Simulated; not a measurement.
# Scatterers in a linear Cu chain, part 2 of 5

Wanted: T(E), conductance and thermopower of the chain with each of a few defects.

DFT PBEsol, plane waves, PAW; relaxation of a chain's period (the session's first sound run).

So far. Step 2 (The relaxed wire): The cell's length comes to 2.255 Å with no moment.

### 3. Bands of the perfect wire

This step: DFT PBEsol, plane waves, PAW; channels and complex bands of a perfect chain.

At the relaxed period the Bloch states of the perfect chain are found at each energy: those that move forward count the open channels, and those that decay describe how a disturbance dies away inside the wire itself. An energy step of 0.035 eV is under the 0.039 eV that the program asks for its thermal average at 300 K.

input.yaml

```yaml
crystal:
  lattice:
    - [7.5, 0.0, 0.0]
    - [0.0, 7.5, 0.0]
    - [0.0, 0.0, 2.2552922329]
  atoms:
    - { symbol: Cu, position: [0.5, 0.5, 0.0] }
kpoints:
  mp_grid: { grid: [1, 1, 36] }
scf:
  occupations: { method: fermi_dirac, width: 0.05 }
hamiltonian:
  xc: pbesol
output:
  transmission:
    e_range: [-2, 2]
    de: 0.035
    kmesh: [1, 1]
    reduced_basis: true
    leads: [[0, 0]]
```

Command:

```
$ dft run input.yaml --threads 4 --pin off --max-ram 8192MiB --backend cpu --events-out ev --progress --plain --runs-dir out
```

Numbers of over 12 decimals in the logs are rounded to 6 here.

Output:

```text
[...]
Crystal: 1 atoms, lattice volume = 126.860 Å³
Basis set: ecut = 420 eV, 2479 PW (Γ)
Bands: 14, of which v1, the nominal top of the filled ones, is band 10 counted from 1 (9 counted from 0)
Symmetry: 16 space group operations
[...]
k-points: 19 of 36
[...]
SCF iter   1: F=—  HF=-6586.388956 eV  |F-HF|=—  |Δ(HF+E_count)|=         —  Δρ=3.75e-3  dr2=8.49e-3  ethr=1.77e-3  ⟨swp⟩=5.2  Hψ=1497  notcnv=0
[...]
SCF iter   7: F=-6586.390820 eV  HF=-6586.390820 eV  |F-HF|=2.93e-9  |Δ(HF+E_count)|=   2.99e-8  Δρ=1.40e-6  dr2=1.34e-9  ethr=5.26e-10  ⟨swp⟩=4.6  Hψ=800  notcnv=0
SCF 1 converged in 7 iterations: F = -6586.390820 eV  dr2 = 1.34e-9
[...]
transmission: 3 of 18 steps passed
transmission: 6 of 18 steps passed
[...]
transmission: 18 of 18 steps passed
SCF converged after 7 iterations
Free energy (F): -6586.390820 eV
[...]
Internal energy: -6586.376601 eV  (E = F + TS)
E sigma→0 (E₀):  -6586.383711 eV
Entropy (-TS):   -0.014220 eV (-14.220 meV/atom)
Fermi energy:    -3.290405 eV
[...]
--- Band table (eV; the first three rows and the last of 19) ---
  k-point 0: bands = [... 6 lower, -4.2230, -4.2205, -3.3652, -3.3652, -0.2037, -0.2037, 1.5849, 2.9176]
  k-point 1: bands = [... 6 lower, -4.2198, -4.2173, -3.3875, -3.3875, -0.1681, -0.1681, 1.6067, 2.9397]
  k-point 2: bands = [... 6 lower, -4.2104, -4.2080, -3.4518, -3.4518, -0.0637, -0.0637, 1.6722, 3.0061]
  k-point 18: bands = [... 6 lower, -3.8088, -3.8083, -3.4271, 0.8687, 3.9496, 6.9543, 6.9543, 8.6377]
--- Transmission ---
  basis      : 497 plane waves across, 3 finite elements along
  points     : 1, standing for a mesh of 1 x 1
  filling    : by the input's occupations and mesh, since the crystals that have channels conduct as metals do. If one of these is a semiconductor, that mesh has misplaced its level
  energies   : 115 from -2.000000 to 1.990000 eV about the Fermi level, 0.035000 eV apart; the leads are filled to 0.000000 eV, and channels, transmission and decay are at -0.005000 eV
  crystal 0  : Cu1, at the sites [0, 0], period 2.2553 Å: whole cells are its period
    offset         : up to 0.0000 Å between an atom of the period and one for which it stands
    filled         : 47.9 meV over the level at which it is neutral
    channels       : 1.000000e0 a spin
    conductance    : 1.5287e14 S/m² at 300 K; may be off by some 0.0 % by where its bands' edges are placed, 39.9 % from the distance to neutral
```

Run time: 8.6 s. Hardware: 4 threads of Arm Neoverse V1, shared host; peak memory 0.42 GiB.

This step gave:

```
energy at zero smearing                                  : -6586.3837 eV
channels at the energy nearest the Fermi level, one spin : 1
conductance of the lead as this run defines it           : 1.110 G₀
band gap                                                 : 0 eV
```

Table of open channels of the lead, one spin by energy, zero at the Fermi level:

| energy (eV) | open channels of the lead, one spin |
| --- | --- |
| -2.00 | 1 |
| -1.90 | 1 |
| -1.79 | 3 |
| -1.69 | 3 |
| -1.58 | 3 |
| -1.48 | 3 |
| -1.37 | 3 |
| -1.23 | 3 |
| -1.12 | 4 |
| -1.02 | 4 |
| -0.92 | 6 |
| -0.81 | 6 |
| -0.70 | 6 |
| -0.60 | 6 |
| -0.49 | 4 |
| -0.39 | 4 |
| -0.28 | 4 |
| -0.18 | 4 |
| -0.07 | 3 |
| -0.01 | 1 |
| 0.07 | 1 |
| 0.17 | 1 |
| 0.28 | 1 |
| 0.38 | 1 |
| 0.48 | 1 |
| 0.59 | 1 |
| 0.69 | 1 |
| 0.80 | 1 |
| 0.91 | 1 |
| 1.01 | 1 |
| 1.11 | 1 |
| 1.22 | 1 |
| 1.36 | 1 |
| 1.47 | 1 |
| 1.57 | 1 |
| 1.68 | 1 |
| 1.78 | 1 |
| 1.89 | 1 |
| 1.99 | 1 |

The slowest values at each energy, most degenerate partners merged, listed up to 1.5 1/Å. The Im kz of the slowest decaying states by energy, zero at the Fermi level:

| energy (eV) | decay 1 (Å⁻¹) | decay 2 (Å⁻¹) | decay 3 (Å⁻¹) | decay 4 (Å⁻¹) |
| --- | --- | --- | --- | --- |
| -2.0000 | 0.270 | 0.649 | 1.10 | 1.11 |
| -1.7550 | 0.552 | 1.00 | 1.01 | 1.35 |
| -1.5100 | 0.427 | 0.883 | 0.889 | 1.33 |
| -1.2650 | 0.232 | 0.710 | 0.716 | 1.31 |
| -0.9850 | 0.308 | 0.316 | 1.28 | 1.28 |
| -0.7400 | 1.25 | 1.26 | 1.41 | - |
| -0.4950 | 0.208 | 0.210 | 1.22 | 1.24 |
| -0.2500 | 0.657 | 0.657 | 1.20 | 1.22 |
| -0.0050 | 0.134 | 0.237 | 0.856 | 0.856 |
| 0.2400 | 0.267 | 0.398 | 0.992 | 0.992 |
| 0.4850 | 0.335 | 0.506 | 1.10 | 1.10 |
| 0.7650 | 0.380 | 0.600 | 1.07 | 1.15 |
| 1.0100 | 0.401 | 0.667 | 1.04 | 1.14 |
| 1.2550 | 0.410 | 0.724 | 1.00 | 1.12 |
| 1.5000 | 0.408 | 0.773 | 0.968 | 1.11 |
| 1.7450 | 0.397 | 0.817 | 0.932 | 1.09 |

By hand: the program gives 1.5287 × 10^14 S/m² over the cell's cross-section of 56.25 Å² = 5.625 × 10^-19 m², so one cell conducts 8.599 × 10^-5 S. Divided by G0 = 2e²/h = 7.748 × 10^-5 S this is 1.11 G0, a resistance of 11.6 kΩ.

At the computed energy nearest the Fermi level there are 1 channel a spin, and the thermal average gives 1.11 G₀.

### 4. Relaxation of the scattering region, spin collinear, defect O placed at the side, top site

This step: DFT PBEsol, plane waves, PAW; relaxation of a junction in a chain, ends held.

System of this step: linear Cu chain, O placed at the side, top site. The cell holds 14 atoms: 13 Cu and 1 O. Its edges and angles: a = 7.500 Å, b = 7.500 Å, c = 29.319 Å, α = 90.0°, β = 90.0°, γ = 90.0°. Regions: held atoms, 7 atoms (7 Cu); free atoms, 7 atoms (6 Cu and 1 O). Vacuum lies along a and b. The structure's axis is c.

7 atoms at the defect are free to relax, while 7 stay where the perfect chain has them, so that the ends still repeat as a lead.

input.yaml

```yaml
crystal:
  lattice:
    - [7.5, 0.0, 0.0]
    - [0.0, 7.5, 0.0]
    - [0.0, 0.0, 29.3187990277]
  atoms:
    - { symbol: Cu, position: [0.5, 0.5, 0.0] }
    - { symbol: Cu, position: [0.5, 0.5, 0.076923077] }
    - { symbol: Cu, position: [0.5, 0.5, 0.153846154] }
    - { symbol: Cu, position: [0.5, 0.5, 0.230769231] }
    - { symbol: Cu, position: [0.5, 0.5, 0.307692308] }
    - { symbol: Cu, position: [0.5, 0.5, 0.384615385] }
    - { symbol: Cu, position: [0.5, 0.5, 0.461538462] }
    - { symbol: Cu, position: [0.5, 0.5, 0.538461538] }
    - { symbol: Cu, position: [0.5, 0.5, 0.615384615] }
    - { symbol: Cu, position: [0.5, 0.5, 0.692307692] }
    - { symbol: Cu, position: [0.5, 0.5, 0.769230769] }
    - { symbol: Cu, position: [0.5, 0.5, 0.846153846] }
    - { symbol: Cu, position: [0.5, 0.5, 0.923076923] }
    - { symbol: O, position: [0.5, 0.75608, 0.461538462], spin: 0.3 }
magnetization:
  spin_polarized: true
kpoints:
  mp_grid: { grid: [1, 1, 3] }
scf:
  occupations: { method: fermi_dirac, width: 0.05 }
hamiltonian:
  xc: pbesol
relax:
  constraints: [{ sites: [0, 1, 2, 3, 10, 11, 12] }]
  f_tol: 0.03
  max_steps: 40
```

Output:

```text
Warning: crystal.symmetry: narrowed to the stabiliser of the relax constraints — unitary ops 4 → 2; lowered at sites 3, 9 (the operations that carried what is held of a site onto what its image site leaves free; the constrained walk keeps no symmetry that its constraints do not admit)
[...]
Crystal: 14 atoms, lattice volume = 1649.182 Å³
Basis set: ecut = 420 eV, 32305 PW (Γ), exchange–correlation on 108×108×400 points (8 copies of the dense FFT grid, shifted against one another)
Bands: 152, of which v1, the nominal top of the filled ones, is band 127 counted from 1 (126 counted from 0)
Symmetry: 2 space group operations
k-points: 2 of 3 (time reversal used)
[...]
Starting moments: Σ|m| = 0.3 μB on 1 of 14 sites
[...]
SCF iter   1: F=—  HF=-86189.176318 eV  |F-HF|=—  |Δ(HF+E_count)|=         —  Δρ=3.61e-2 (↑3.46e-2 ↓3.61e-2)  dr2=6.49e1  dr2_m=5.90e-2  M=0.030 μB ∫|m|=0.084 μB  β_m=0.30  ethr=3.10e-3  ⟨swp⟩=7.0  Hψ=2484  notcnv=0  defer=16
[...]
SCF iter  18: F=—  HF=-86180.828685 eV  |F-HF|=—  |Δ(HF+E_count)|=   7.61e-2  Δρ=5.46e-3 (↑3.78e-3 ↓5.46e-3)  dr2=3.06e0  dr2_m=1.59e-2  M=1.420 μB ∫|m|=1.844 μB  β_m=0.30  ethr=1.18e-4  ⟨swp⟩=2.0  Hψ=943  notcnv=0  defer=66
[...]
spin-set hold released at iteration 18 (site moments' squared step at or under half its running peak, from the soft ceiling on): the magnetisation degrees of freedom join the quasi-Newton model from the next iteration; the mixer history was flushed
SCF iter  19: F=—  HF=-86180.735373 eV  |F-HF|=—  |Δ(HF+E_count)|=   9.33e-2  Δρ=2.56e-3 (↑2.56e-3 ↓2.38e-3)  dr2=9.90e-1  dr2_m=3.56e-3  M=1.387 μB ∫|m|=1.811 μB  β_m=0.46  ethr=1.18e-4  ⟨swp⟩=2.0  Hψ=955  notcnv=0  defer=66
[...]
SCF iter  39: F=-86180.806776 eV  HF=-86180.806776 eV  |F-HF|=2.09e-7  |Δ(HF+E_count)|=   3.57e-7  Δρ=3.15e-6 (↑2.54e-6 ↓3.15e-6)  dr2=2.86e-7  dr2_m=3.78e-8  M=0.633 μB ∫|m|=1.042 μB  ethr=1.99e-9  ⟨swp⟩=2.8  Hψ=1280  notcnv=0
SCF 1 converged in 39 iterations: F = -86180.806776 eV  dr2 = 2.86e-7
[...]
relax step   1: F+E_penalty+E_count = -86180.80677628 eV  Δ(F+E_penalty+E_count) = +0.000e0 eV  max|allowed force component| = 3.893e0 eV/Å  Δτ_max = 0.0000 Å  (39 SCF iters, dr2 threshold 2.25e-5 eV, accepted)
[...]
Starting moments: Σ|m| = 0.3 μB on 1 of 14 sites; this step starts from the density that it was given
[...]
SCF iter   1: F=—  HF=-86181.525542 eV  |F-HF|=—  |Δ(HF+E_count)|=         —  Δρ=5.82e-3 (↑3.19e-3 ↓5.82e-3)  dr2=1.06e0  dr2_m=9.53e-2  M=0.274 μB ∫|m|=0.703 μB  β_m=0.30  ethr=3.49e-4  ⟨swp⟩=1.0  Hψ=2022  notcnv=0  defer=64
eigensolver tolerance schedule calibrated: the retry pair's looser diagonalisation under-reported the residual by θ = 0.16 (0.17/decade); ethr = c·dr2/N_el runs at the constant in force after the calibration composes with the one it found (an armed cap, an earlier calibration), c = 3.4e-2
[...]
SCF iter   2: F=—  HF=-86182.044929 eV  |F-HF|=—  |Δ(HF+E_count)|=   5.19e-1  Δρ=1.43e-2 (↑6.19e-3 ↓1.43e-2)  dr2=2.08e1  dr2_m=4.21e-1  M=1.099 μB ∫|m|=1.474 μB  β_m=0.10  ethr=1.40e-4  ⟨swp⟩=3.5  Hψ=905  notcnv=0  defer=64  recentre
[...]
SCF iter  31: F=-86181.455398 eV  HF=-86181.455397 eV  |F-HF|=6.94e-7  |Δ(HF+E_count)|=   9.63e-7  Δρ=5.20e-6 (↑3.92e-6 ↓5.20e-6)  dr2=8.97e-7  dr2_m=1.40e-7  M=0.313 μB ∫|m|=0.408 μB  ethr=1.50e-10  ⟨swp⟩=1.0  Hψ=1467  notcnv=0
SCF 2 converged in 31 iterations: F = -86181.455398 eV  dr2 = 8.97e-7
[...]
relax step   2: F+E_penalty+E_count = -86181.45539768 eV  Δ(F+E_penalty+E_count) = -6.486e-1 eV  max|allowed force component| = 3.169e0 eV/Å  Δτ_max = 0.1947 Å  (31 SCF iters, dr2 threshold 1.00e-4 eV, accepted)
[...]
SCF iter  17: F=-86181.881610 eV  HF=-86181.881603 eV  |F-HF|=7.21e-6  |Δ(HF+E_count)|=   3.09e-5  Δρ=4.60e-5 (↑4.38e-5 ↓4.60e-5)  dr2=4.94e-5  dr2_m=2.30e-5  M=0.150 μB ∫|m|=0.168 μB  ethr=3.95e-8  ⟨swp⟩=2.0  Hψ=1589  notcnv=0
smearing (spin ↑): bands 125 to 126 share 1.759 electrons (they would hold 1.575 with every lower band full and every higher one empty; bands counted from 0; each is filled to between 0.8740 and 0.8922 of a full level; at each k-point the levels lie within 4.7e-3 eV, against a smearing width of 0.0500 eV). The entropy term TS of this state is 0.1739 eV
smearing (spin ↓): bands 125 to 126 share 1.665 electrons (they would hold 1.425 with every lower band full and every higher one empty; bands counted from 0; each is filled to between 0.8179 and 0.8445 of a full level; at each k-point the levels lie within 7.1e-3 eV, against a smearing width of 0.0500 eV). The entropy term TS of this state is 0.1739 eV
SCF 3 converged in 17 iterations: F = -86181.881610 eV  dr2 = 4.94e-5
relax step   3: F+E_penalty+E_count = -86181.88160979 eV  Δ(F+E_penalty+E_count) = -4.262e-1 eV  max|allowed force component| = 2.066e0 eV/Å  Δτ_max = 0.1944 Å  (17 SCF iters, dr2 threshold 1.00e-4 eV, accepted)
[... from here on, the SCF cycles and remarks between the steps are left out ...]
relax step   4: F+E_penalty+E_count = -86182.42245500 eV  Δ(F+E_penalty+E_count) = -5.408e-1 eV  max|allowed force component| = 1.545e0 eV/Å  Δτ_max = 0.1947 Å  (29 SCF iters, dr2 threshold 1.00e-4 eV, accepted)
relax step   5: F+E_penalty+E_count = -86182.97449176 eV  Δ(F+E_penalty+E_count) = -5.520e-1 eV  max|allowed force component| = 1.248e0 eV/Å  Δτ_max = 0.1972 Å  (17 SCF iters, dr2 threshold 1.00e-4 eV, accepted)
relax step   6: F+E_penalty+E_count = -86183.44435764 eV  Δ(F+E_penalty+E_count) = -4.699e-1 eV  max|allowed force component| = 6.272e-1 eV/Å  Δτ_max = 0.1912 Å  (16 SCF iters, dr2 threshold 1.00e-4 eV, accepted)
relax step   7: F+E_penalty+E_count = -86183.64663605 eV  Δ(F+E_penalty+E_count) = -2.023e-1 eV  max|allowed force component| = 4.657e-1 eV/Å  Δτ_max = 0.1945 Å  (12 SCF iters, dr2 threshold 9.94e-5 eV, accepted)
relax step   8: F+E_penalty+E_count = -86183.69883532 eV  Δ(F+E_penalty+E_count) = -5.220e-2 eV  max|allowed force component| = 6.917e-2 eV/Å  Δτ_max = 0.1947 Å  (17 SCF iters, dr2 threshold 5.48e-5 eV, accepted)
relax step   9: F+E_penalty+E_count = -86183.71607973 eV  Δ(F+E_penalty+E_count) = -1.724e-2 eV  max|allowed force component| = 6.697e-2 eV/Å  Δτ_max = 0.1921 Å  (26 SCF iters, accepted)
relax step  10: F+E_penalty+E_count = -86183.72512961 eV  Δ(F+E_penalty+E_count) = -9.050e-3 eV  max|allowed force component| = 3.421e-2 eV/Å  Δτ_max = 0.1951 Å  (19 SCF iters, accepted)
SCF iter   1: F=—  HF=-86183.764034 eV  |F-HF|=—  |Δ(HF+E_count)|=         —  Δρ=2.14e-3 (↑2.04e-3 ↓2.14e-3)  dr2=1.74e-1  dr2_m=2.32e-3  M=0.000 μB ∫|m|=0.011 μB  β_m=0.30  ethr=1.44e-3  ⟨swp⟩=3.5  Hψ=1266  notcnv=0  defer=66
[...]
SCF iter  25: F=-86183.726727 eV  HF=-86183.726727 eV  |F-HF|=2.23e-8  |Δ(HF+E_count)|=   8.62e-8  Δρ=4.42e-7 (↑4.42e-7 ↓3.80e-7)  dr2=2.51e-8  dr2_m=5.27e-11  M=-0.000 μB ∫|m|=0.000 μB  ethr=3.95e-11  ⟨swp⟩=2.0  Hψ=1364  notcnv=0
[...]
SCF 11 converged in 25 iterations: F = -86183.726727 eV  dr2 = 2.51e-8
relax step  11: F+E_penalty+E_count = -86183.72672736 eV  Δ(F+E_penalty+E_count) = -1.598e-3 eV  max|allowed force component| = 2.977e-2 eV/Å  Δτ_max = 0.1030 Å  (25 SCF iters, accepted)
SCF converged after 25 iterations
Magnetization: -0.0001 μB (126.4999 up, 126.5001 down)
Absolute magnetization: 0.0001 μB (∫|ρ↑−ρ↓|, with the PAW one-centre terms)
[...]
Per-site moments (μB) at R_I (Å): [(-1.9429051804455965e-5, 0.930308), (-1.7552635862953153e-5, 0.930308), (-1.581938203290076e-5, 0.930308), (-8.510849112526984e-6, 0.930308), (-2.48563350502631e-6, 0.991889), (-5.288771461956493e-8, 0.770715), (3.519527555371744e-7, 0.735963), (1.9475154859574207e-7, 0.770422), (-1.3095653274912052e-6, 0.989103), (-4.7774889620993375e-6, 1.015256), (-1.3704584977284114e-5, 0.930308), (-1.662401978858487e-5, 0.930308), (-1.9273262043956988e-5, 0.930308), (6.813210294608919e-7, 0.735963)]
Free energy (F): -86183.726727 eV
[...]
Internal energy: -86183.561096 eV  (E = F + TS)
E sigma→0 (E₀):  -86183.643912 eV
Entropy (-TS):   -0.165631 eV (-11.831 meV/atom)
Fermi energy:    -3.189703 eV
[...]
--- Forces (eV/Å), atoms counted from 1 ---
  atom   1  Cu     0.00000000    -0.00389598     0.07699497
  atom   2  Cu     0.00000000    -0.01445604    -0.08219225
  atom   3  Cu     0.00000000    -0.00622407     0.12419847
  atom   4  Cu     0.00000000     0.02000755     0.79620927
  atom   5  Cu     0.00000000     0.00776671    -0.00899562
  atom   6  Cu     0.00000000     0.00401558    -0.00024519
  atom   7  Cu     0.00000000     0.02186145    -0.00940249
  atom   8  Cu     0.00000000     0.00661596    -0.00437993
  atom   9  Cu     0.00000000    -0.01024025    -0.00585576
  atom  10  Cu     0.00000000     0.00490746     0.01665320
  atom  11  Cu     0.00000000    -0.01132240    -0.85096390
  atom  12  Cu     0.00000000     0.00708344     0.01941049
  atom  13  Cu     0.00000000     0.00369247    -0.06599852
  atom  14  O      0.00000000    -0.02977004    -0.00541567
  max |Σ_I F_I| component: 4.18e-5 eV/Å
--- Relaxed structure (11 steps of the walk, 11 accepted, 0 SCFs on fresh bases) ---
  F+E_penalty+E_count = -86183.72672736 eV   max|allowed force component| = 2.977e-2 eV/Å
  atoms:
    - { symbol: Cu, position: [0.5, 0.5, 7.142856246953956e-11] }
    - { symbol: Cu, position: [0.5, 0.5, 0.076923] }
    - { symbol: Cu, position: [0.5, 0.5, 0.153846] }
    - { symbol: Cu, position: [0.5, 0.5, 0.230769] }
    - { symbol: Cu, position: [0.5, 0.443357, 0.316109] }
    - { symbol: Cu, position: [0.5, 0.507444, 0.396468] }
    - { symbol: Cu, position: [0.5, 0.302149, 0.460801] }
    - { symbol: Cu, position: [0.5, 0.515450, 0.523042] }
    - { symbol: Cu, position: [0.5, 0.446240, 0.602887] }
    - { symbol: Cu, position: [0.5, 0.514336, 0.685007] }
    - { symbol: Cu, position: [0.5, 0.5, 0.769231] }
    - { symbol: Cu, position: [0.5, 0.5, 0.846154] }
    - { symbol: Cu, position: [0.5, 0.5, 0.923077] }
    - { symbol: O, position: [0.5, 0.539994, 0.459649] }
```

Wall time 14 min (4 threads); peak memory 3.8 GiB.

Relaxation path:

| step | energy less that of the first step (eV) | largest force component (eV/Å) |
| --- | --- | --- |
| 1 | 0.0000 | 3.8933 |
| 2 | -0.6486 | 3.1692 |
| 3 | -1.0748 | 2.0656 |
| 4 | -1.6157 | 1.5448 |
| 5 | -2.1677 | 1.2475 |
| 6 | -2.6376 | 0.6272 |
| 7 | -2.8399 | 0.4657 |
| 8 | -2.8921 | 0.0692 |
| 9 | -2.9093 | 0.0670 |
| 10 | -2.9184 | 0.0342 |
| 11 | -2.9200 | 0.0298 |

The atoms that moved most (Å):

| atom | dx | dy | dz | length |
| --- | --- | --- | --- | --- |
| O14 | 0.000 | -1.621 | -0.055 | 1.622 |
| Cu7 | 0.000 | -1.484 | -0.022 | 1.484 |
| Cu9 | 0.000 | -0.403 | -0.366 | 0.545 |
| Cu5 | 0.000 | -0.425 | 0.247 | 0.491 |
| Cu8 | 0.000 | 0.116 | -0.452 | 0.467 |
| Cu6 | 0.000 | 0.056 | 0.348 | 0.352 |
| Cu10 | 0.000 | 0.108 | -0.214 | 0.240 |

The relaxed structure:

```cif
data_structure
_symmetry_space_group_name_H-M 'P 1'
_symmetry_Int_Tables_number 1
_cell_length_a 7.5000
_cell_length_b 7.5000
_cell_length_c 29.3188
_cell_angle_alpha 90.000
_cell_angle_beta 90.000
_cell_angle_gamma 90.000
_cell_volume 1649.18
loop_
_atom_site_label
_atom_site_type_symbol
_atom_site_fract_x
_atom_site_fract_y
_atom_site_fract_z
_atom_site_occupancy
Cu1 Cu 0.50000 0.50000 0.00000 1
Cu2 Cu 0.50000 0.50000 0.07692 1
Cu3 Cu 0.50000 0.50000 0.15385 1
Cu4 Cu 0.50000 0.50000 0.23077 1
Cu5 Cu 0.50000 0.44336 0.31611 1
Cu6 Cu 0.50000 0.50744 0.39647 1
Cu7 Cu 0.50000 0.30215 0.46080 1
Cu8 Cu 0.50000 0.51545 0.52304 1
Cu9 Cu 0.50000 0.44624 0.60289 1
Cu10 Cu 0.50000 0.51434 0.68501 1
Cu11 Cu 0.50000 0.50000 0.76923 1
Cu12 Cu 0.50000 0.50000 0.84615 1
Cu13 Cu 0.50000 0.50000 0.92308 1
O14 O 0.50000 0.53999 0.45965 1
```

Numbers from this step:

| Item | Value |
| --- | --- |
| energy at zero smearing | -86183.6439 eV |

The largest force component on a free atom ends at 0.030 eV/Å, under the limit of 0.03. O ends nearest to Cu at 1.78 Å, Cu at 1.87 Å and Cu at 1.87 Å. 4 atoms of the wire itself, hydrogen apart, moved by over 0.45 Å, up to 1.48 Å.

[end of part 2 of 5]

[Logs are printed without paths, hosts, clocks, repeated set-up lines and the standing remarks that a program may print on its own settings, such as how far it seeks lower states.]

[Hosts, paths, dates, database ids (printed as entryN), source tags and the programs' standing remarks are cut or masked in the printed files.]
